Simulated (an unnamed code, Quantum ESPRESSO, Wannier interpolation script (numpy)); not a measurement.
# free-standing square Pd monolayer, spacing 2.74 A: intrinsic Hall effects

How large a transverse current does the Berry curvature of free-standing square Pd monolayer, spacing 2.74 A drive, and how does it follow the filling?

Calculated with the unnamed code; PBE, plane waves, spinors with spin–orbit coupling; Wannier interpolation.

### 1. Set-up

The cell holds 1 atom: 1 Pd. Its edges and angles: a = 2.740 Å, b = 2.740 Å, c = 14.000 Å, α = 90.0°, β = 90.0°, γ = 90.0°. model lattice. Vacuum lies along c.

 

### 2. The state with spin–orbit coupling

Without spin–orbit coupling the anomalous Hall conductivity of a collinear magnet vanishes, so the run uses two-component states. It also sets the energy scale for the windows of the Wannier step. With the coupling on, the direction of the moments lowers the symmetry and decides which components may be finite. A path through the zone is solved too, as a test for the model.

Starting order: parallel moments, majority spin along (0.00, 0.00, 1.00).

Input file input.yaml:

```yaml
crystal:
  lattice:
    - [2.74, 0.0, 0.0]
    - [0.0, 2.74, 0.0]
    - [0.0, 0.0, 14.0]
  atoms:
    - { symbol: Pd, position: [0.0, 0.0, 0.5], spin: 0.6, spin_axis: [0.0, 0.0, 1.0] }
kpoints:
  mp_grid: { grid: [8, 8, 1] }
  band_path:
    path: [[0.0, 0.0, 0.0], [0.0, 0.5, 0.0], [0.5, 0.5, 0.0], [0.0, 0.0, 0.0]]
    npoints: 15
scf:
  occupations: { method: fermi_dirac, width: 0.05 }
  n_extra_bands: 10
  max_iter: 120
hamiltonian:
  xc: pbe
  pseudopotentials: { kind: nc_fr }
magnetization:
  noncollinear: true
  spin_orbit: true
basis:
  ecutwfc: 890.0
output:
  write_bands: true
  eigenvalues: true
checkpoint:
  write: ck
```

Run with:

```
dft run input.yaml --threads 2 --pin off --max-ram 6144MiB --backend cpu --events-out ev --progress --plain --runs-dir out
```

Numbers of over 12 decimals in the logs are rounded to 6 here.

What it wrote:

```text
Warning: basis.ecutwfc = 890 eV is below the records' recommended 1115.666836 eV, and the density's cutoff is lower with it unless basis.ecutrho_ratio is high enough to keep the records' density cutoff: compare with a run at a higher cutoff
scf.n_extra_bands = 10 over 18 filled bands (N_el = 18.0): the run solves 28 bands
Engine: dft, aarch64-unknown-linux-gnu
Pseudopotentials: kind: nc_fr
Pseudopotential: Pd, nc_fr, valence charge 18, recommended cutoff 1115.666836 eV (normal), Pd.nc_fr.paw (PseudoDojo's, or run here from an input of PseudoDojo's: the run reads no file of this project's for it)
Functional definition: PBE
  parameter kappa = 0.804
  parameter beta = 0.066725
  exchange = pbe_x(kappa = kappa, mu = beta*pi^2/3)
  correlation = pbe_c(beta = beta)
Crystal: 1 atoms, lattice volume = 105.106 Å³
Basis set: ecut = 890 eV, 6341 PW (Γ)
Bands: 28, of which v1, the nominal top of the filled ones, is band 18 counted from 1 (17 counted from 0)
Symmetry: 8 space group operations + 8 with time reversal
Magnetic group: BNS 123.345 (UNI 1005), of the structure as read, at distance tolerance 4.7e-5 Å
k-points: 15 of 64 (time reversal used)
Projection manifold: j_resolved (fully-relativistic pseudo-atomic orbitals)
Non-local potential: Pd, projectors of the file, l = 0: 2, l = 1: 4, l = 2: 4
Initial density: superposition of atomic densities (neutral atoms: chi_scale 0, normalization atom)
Starting moments: Σ|m| = 0.6 μB on 1 of 1 site
Initial wavefunctions: pseudopotential atomic-orbital guess
Functional: x = pbe(κ = 0.804, μ = 0.219515), c = pbe(β = 0.066725)
SCF iter   1: F=—  HF=-3685.901921 eV  |F-HF|=—  |Δ(HF+E_count)|=         —  Δρ=6.30e-2  dr2=5.07e0  dr2_m=5.06e-2  ethr=3.10e-3  |M|=4.33e-1 ∫|m|=4.50e-1 μB  |m|>n=1.3e-1 m-floor=1.3e-1 τ_xc=0.0e0 mc-row=1.3e-1  β_m=0.30  ⟨swp⟩=9.1  Hψ=2879  notcnv=0  defer=8
preconditioner: auto → none  [metal: Δε(μ)=0.029 eV  Ē_g=6.685 eV  σ=0.050 eV  W_gap=0.14  n_scr=8 (ndim 8)  ℏωp=11.5 eV  f_vac=0.729  D(μ)=2.77/eV (n_scr^D=8)  sad-step TF]
SCF iter   2: F=—  HF=-3685.060770 eV  |F-HF|=—  |Δ(HF+E_count)|=   8.41e-1  Δρ=2.06e-2  dr2=5.18e-1  dr2_m=2.55e-2  ethr=3.10e-3  |M|=3.86e-1 ∫|m|=4.15e-1 μB  |m|>n=5.4e-1 m-floor=5.4e-1 τ_xc=5.2e-4 mc-row=5.4e-1  β_m=0.30  ⟨swp⟩=3.8  Hψ=998  notcnv=0  defer=58
SCF iter   3: F=—  HF=-3684.957021 eV  |F-HF|=—  |Δ(HF+E_count)|=   1.04e-1  Δρ=9.64e-3  dr2=6.36e-2  dr2_m=9.41e-3  ethr=2.88e-3  |M|=4.27e-1 ∫|m|=4.35e-1 μB  |m|>n=5.5e-1 m-floor=5.5e-1 τ_xc=9.8e-4 mc-row=5.5e-1  β_m=0.30  ⟨swp⟩=2.5  Hψ=524  notcnv=0  defer=58
SCF iter   4: F=—  HF=-3684.948466 eV  |F-HF|=—  |Δ(HF+E_count)|=   8.55e-3  Δρ=4.94e-3  dr2=1.86e-2  dr2_m=5.94e-3  ethr=3.53e-4  |M|=4.26e-1 ∫|m|=4.28e-1 μB  |m|>n=4.4e-1 m-floor=4.4e-1 τ_xc=1.2e-3 mc-row=4.4e-1 uncertified=52  β_m=0.30  ⟨swp⟩=3.7  Hψ=751  notcnv=0  defer=64
SCF iter   5: F=—  HF=-3684.945963 eV  |F-HF|=—  |Δ(HF+E_count)|=   2.50e-3  Δρ=3.53e-3  dr2=3.00e-3  dr2_m=3.04e-3  ethr=1.03e-4  |M|=4.23e-1 ∫|m|=4.28e-1 μB  |m|>n=2.0e-1 m-floor=2.3e-1 τ_xc=1.4e-3 mc-row=2.3e-1 uncertified=3784  β_m=1.00  ⟨swp⟩=2.6  Hψ=620  notcnv=0  defer=64
SCF iter   6: F=—  HF=-3684.946179 eV  |F-HF|=—  |Δ(HF+E_count)|=   2.17e-4  Δρ=7.84e-4  dr2=6.87e-5  dr2_m=1.81e-4  ethr=1.67e-5  |M|=4.16e-1 ∫|m|=4.20e-1 μB  |m|>n=1.1e-2 m-floor=1.1e-2 τ_xc=1.4e-3 mc-row=1.1e-2 uncertified=4710  β_m=0.30  ⟨swp⟩=2.0  Hψ=530  notcnv=0  defer=64
SCF iter   7: F=—  HF=-3684.946453 eV  |F-HF|=—  |Δ(HF+E_count)|=   2.74e-4  Δρ=6.15e-4  dr2=4.34e-5  dr2_m=1.12e-4  ethr=3.82e-7  |M|=4.15e-1 ∫|m|=4.19e-1 μB  |m|>n=0.0e0 m-floor=0.0e0 τ_xc=1.6e-3 mc-row=0.0e0 uncertified=9252  β_m=0.30  ⟨swp⟩=2.2  Hψ=692  notcnv=0  defer=64
Mixer restart at iter 7: flushing history
spin-set hold released at iteration 7 (site moments contracting): the magnetisation degrees of freedom join the quasi-Newton model from the next iteration; the mixer history was flushed
SCF iter   8: F=—  HF=-3684.946462 eV  |F-HF|=—  |Δ(HF+E_count)|=   8.54e-6  Δρ=4.87e-4  dr2=5.57e-6  dr2_m=6.99e-5  ethr=2.41e-7  |M|=4.14e-1 ∫|m|=4.18e-1 μB  |m|>n=0.0e0 m-floor=0.0e0 τ_xc=1.7e-3 mc-row=0.0e0 uncertified=6620  β_m=0.54  ⟨swp⟩=2.1  Hψ=462  notcnv=0  defer=64
SCF iter   9: F=—  HF=-3684.946492 eV  |F-HF|=—  |Δ(HF+E_count)|=   2.99e-5  Δρ=2.84e-4  dr2=3.70e-5  dr2_m=2.25e-5  ethr=3.10e-8  |M|=4.12e-1 ∫|m|=4.16e-1 μB  |m|>n=0.0e0 m-floor=0.0e0 τ_xc=1.9e-3 mc-row=0.0e0 uncertified=1086  β_m=0.53  ⟨swp⟩=2.7  Hψ=727  notcnv=0  defer=64
SCF iter  10: F=—  HF=-3684.946494 eV  |F-HF|=—  |Δ(HF+E_count)|=   2.10e-6  Δρ=8.44e-5  dr2=8.43e-7  dr2_m=2.05e-6  ethr=3.10e-8  |M|=4.10e-1 ∫|m|=4.14e-1 μB  |m|>n=0.0e0 m-floor=0.0e0 τ_xc=2.1e-3 mc-row=0.0e0 uncertified=334  β_m=0.62  ⟨swp⟩=3.1  Hψ=713  notcnv=0  defer=64
SCF iter  11: F=—  HF=-3684.946495 eV  |F-HF|=—  |Δ(HF+E_count)|=   8.69e-7  Δρ=4.91e-5  dr2=6.13e-8  dr2_m=7.47e-7  ethr=5.56e-10  |M|=4.09e-1 ∫|m|=4.13e-1 μB  |m|>n=0.0e0 m-floor=0.0e0 τ_xc=2.1e-3 mc-row=0.0e0 uncertified=42  β_m=0.81  ⟨swp⟩=12.6  Hψ=2554  notcnv=0
SCF iter  12: F=—  HF=-3684.946496 eV  |F-HF|=—  |Δ(HF+E_count)|=   6.21e-7  Δρ=1.60e-5  dr2=3.14e-8  dr2_m=7.85e-8  ethr=3.41e-10  |M|=4.09e-1 ∫|m|=4.13e-1 μB  |m|>n=0.0e0 m-floor=0.0e0 τ_xc=2.3e-3 mc-row=0.0e0  β_m=0.90  ⟨swp⟩=5.5  Hψ=1509  notcnv=0
SCF iter  13: F=—  HF=-3684.946496 eV  |F-HF|=—  |Δ(HF+E_count)|=   5.44e-8  Δρ=3.18e-6  dr2=4.45e-9  dr2_m=3.21e-9  ethr=1.74e-10  |M|=4.09e-1 ∫|m|=4.13e-1 μB  |m|>n=0.0e0 m-floor=0.0e0 τ_xc=2.1e-3 mc-row=0.0e0  β_m=0.95  ⟨swp⟩=4.7  Hψ=1389  notcnv=0
SCF iter  14: F=—  HF=-3684.946496 eV  |F-HF|=—  |Δ(HF+E_count)|=   1.77e-9  Δρ=1.32e-6  dr2=3.49e-10  dr2_m=6.75e-10  ethr=2.47e-11  |M|=4.09e-1 ∫|m|=4.13e-1 μB  |m|>n=0.0e0 m-floor=0.0e0 τ_xc=2.1e-3 mc-row=0.0e0  β_m=0.98  ⟨swp⟩=3.9  Hψ=1268  notcnv=0
SCF iter  15: F=-3684.946496 eV  HF=-3684.946496 eV  |F-HF|=0.00e0  |Δ(HF+E_count)|=  3.59e-10  Δρ=3.92e-7  dr2=2.56e-11  dr2_m=5.27e-11  ethr=1.94e-12  |M|=4.09e-1 ∫|m|=4.13e-1 μB  |m|>n=0.0e0 m-floor=0.0e0 τ_xc=2.1e-3 mc-row=0.0e0 uncertified=16  ⟨swp⟩=4.3  Hψ=1286  notcnv=0
SCF 1 converged in 15 iterations: F = -3684.946496 eV  dr2 = 2.56e-11
NSCF: frozen V_eff on 46 k-points
SCF converged after 15 iterations
Magnetization: |M| = 0.4085 μB,  M = (+0.0000, -0.0000, +0.4085) μB
Absolute magnetization: 0.4126 μB (∫|m|)
  site 0: m = (-0.0000, -0.0000, +0.3867) μB, |m| = 0.3867 μB  (R = 1.13 Å)
Free energy (F): -3684.946496 eV
Harris-Foulkes:  -3684.946496 eV  (|F-HF|=0.00e0)
Internal energy: -3684.925026 eV  (E = F + TS)
E sigma→0 (E₀):  -3684.935761 eV
Entropy (-TS):   -0.021470 eV (-21.470 meV/atom)
Fermi energy:    -2.127582 eV
--- Per-component energies (eV) ---
  E_band       = -512.189701
  E_kinetic    = 1241.082436
  E_local      = -9926.244729  (includes V_loc(G=0)·N_el)
  E_nonlocal   = 32.689779
  E_hartree    = 4306.912901
  E_xc         = -574.169064
  E_vxc        = -473.543015  (∫ρ·V_xc dr)
  E_ewald      = 1234.803651
  E_smearing   = -0.021470  (= −TS)
  E_closure    = -0.000000  (closes the sum)
  Σ components = -3684.946496   (vs F -3684.946496, Δ=0.00e0)
--- Band table (eV; the first three rows and the last of 15) ---
  k-point 0: bands = [... 14 lower, -2.5562, -2.4330, -2.2819, -2.2361, -1.9570, -1.7697, 0.3077, 0.3530, ... 6 higher]
  k-point 1: bands = [... 14 lower, -2.8297, -2.6076, -2.4671, -2.3776, -2.0599, -1.9559, 0.8472, 0.9091, ... 6 higher]
  k-point 2: bands = [... 14 lower, -2.8003, -2.6979, -2.6552, -2.4564, -2.2947, -2.0403, 2.0778, 2.1442, ... 6 higher]
  k-point 14: bands = [... 14 lower, -2.3965, -2.2209, -1.2173, -0.9500, 5.0119, 5.0890, 5.4436, 5.5201, ... 6 higher]
```

Run time: 43 s. Hardware: 2 threads of Arm Neoverse V2, shared host; peak memory 0.72 GiB; 85 s of CPU time.

This step gave:

* Fermi energy: -2.128 eV
* magnetization: 0.4085 μB

Spin moment about the atom, smooth weight 0.5 Å wide by atom:

```
atom  x (μB)  y (μB)  z (μB)   size
 Pd1   0.000   0.000   0.351  0.351
```

The run ends ferromagnetic, in the typed pattern.

The cutoff lies under the one recommended for these potentials, to save time; total energies need not be converged at it.

### 3. The Wannier set

The dense sums are done on a tight-binding model made from this coarse mesh. The frozen window covers the Fermi energy, where the model has to be best; the outer window reaches high to give the trial orbitals states to project on.

Trial orbitals: Pd 5s, Pd 5p and Pd 4d (18 spinor functions). The windows are counted from the Fermi energy of the run before: outer to 38.0 eV above it, frozen to 3.0 eV.

input.yaml, the sections that differ from step 2:

```yaml
kpoints:
  mp_grid: { grid: [8, 8, 1] }
checkpoint:
  read: ck
  post_process_only: true
output:
  wannier:
    kmesh: [5, 5, 1]
    projections:
      - { species: Pd, l: s, shell: 5 }
      - { species: Pd, l: p, shell: 5 }
      - { species: Pd, l: d, shell: 4 }
    seedname: w
    disentanglement: { window: [-5.95, 35.87], frozen_window: [-5.95, 0.87] }
# crystal, scf, hamiltonian, magnetization, basis: as in step 2
```

What it wrote:

```text
[...]
Pd: the file doesn't list 5s, so it is added from the neutral free atom
Pd: the file doesn't list 5p, so it is added from the neutral free atom
[...]
Crystal: 1 atoms, lattice volume = 105.106 Å³
Basis set: ecut = 890 eV, 6341 PW (Γ)
Bands: 28, of which v1, the nominal top of the filled ones, is band 18 counted from 1 (17 counted from 0)
Symmetry: 8 space group operations + 8 with time reversal
[...]
k-points: 15 of 64 (time reversal used)
Projection manifold: j_resolved (fully-relativistic pseudo-atomic orbitals)
[...]
Stability of the state it starts from, as read at its close in the noncollinear treatment: not read negative (Ritz values of 1 − χ₀K, real part plus size of imaginary part, from 0.39 to 0.48, by its mixing steps under the symmetry group of the SCF that read it)
Starting moments: Σ|m| = 0.6 μB on 1 of 1 site; this step starts from the density that it was given
[...]
NSCF: frozen V_eff on 15 k-points
SCF 1: post-processed at a frozen density
[...]
the Wannier pass solved 9 of the 25 points of its mesh, and has the states at the others by symmetry: states obtained by the crystal's operations at points that were solved too leave a residual of 2.36e-13 eV (read by the count's bands and the next), within 1.11e-5 eV
[...]
post-processed at a frozen density (a non-self-consistent diagonalisation pass)
Frozen density: held to its close (this run's Kohn–Sham map moves it by 0.998 times the closing residual that it is held to, a close tighter than 2.5e-8 e/Å³ being held as that figure; up to 4 times is held)
Magnetization: |M| = 0.4085 μB,  M = (-0.0000, -0.0000, +0.4085) μB
Absolute magnetization: 0.4126 μB (∫|m|)
  site 0: m = (-0.0000, -0.0000, +0.3867) μB, |m| = 0.3867 μB  (R = 1.13 Å)
Free energy (F): -3684.946496 eV
[...]
Internal energy: -3684.925026 eV  (E = F + TS)
E sigma→0 (E₀):  -3684.935761 eV
Entropy (-TS):   -0.021470 eV (-21.470 meV/atom)
Fermi energy:    -2.127582 eV
[...]
--- Band table (eV; the first three rows and the last of 15) ---
  k-point 0: bands = [... 14 lower, -2.5562, -2.4330, -2.2819, -2.2361, -1.9570, -1.7697, 0.3077, 0.3530, ... 6 higher]
  k-point 1: bands = [... 14 lower, -2.8297, -2.6076, -2.4671, -2.3776, -2.0599, -1.9559, 0.8472, 0.9091, ... 6 higher]
  k-point 2: bands = [... 14 lower, -2.8003, -2.6979, -2.6552, -2.4564, -2.2947, -2.0403, 2.0778, 2.1442, ... 6 higher]
  k-point 14: bands = [... 14 lower, -2.3965, -2.2209, -1.2173, -0.9500, 5.0119, 5.0890, 5.4436, 5.5201, ... 6 higher]
```

It took 4.3 min on 2 threads; peak memory 1.6 GiB; 8.4 min of CPU time.

The run wrote the overlaps, projections and energies for the next step.

[end of part 1 of 3]

[Logs and program files are shortened in this print: banners, set-up blocks, solver, clock and traceback lines can be left out without a mark of their own.]

[Logs are printed without paths, hosts, clocks, repeated set-up lines and the standing remarks that a program may print on its own settings, such as how far it seeks lower states.]

[Hosts, paths, dates, database ids (printed as entryN), source tags and the programs' standing remarks are cut or masked in the printed files.]

[Where a cell is said to come from a database of computed structures, the database is the Materials Project.]

[Lattice constants of own cells that a recipe calls measured were typed without a cited source.]

[This study's Quantum ESPRESSO runs used version 7.5.]
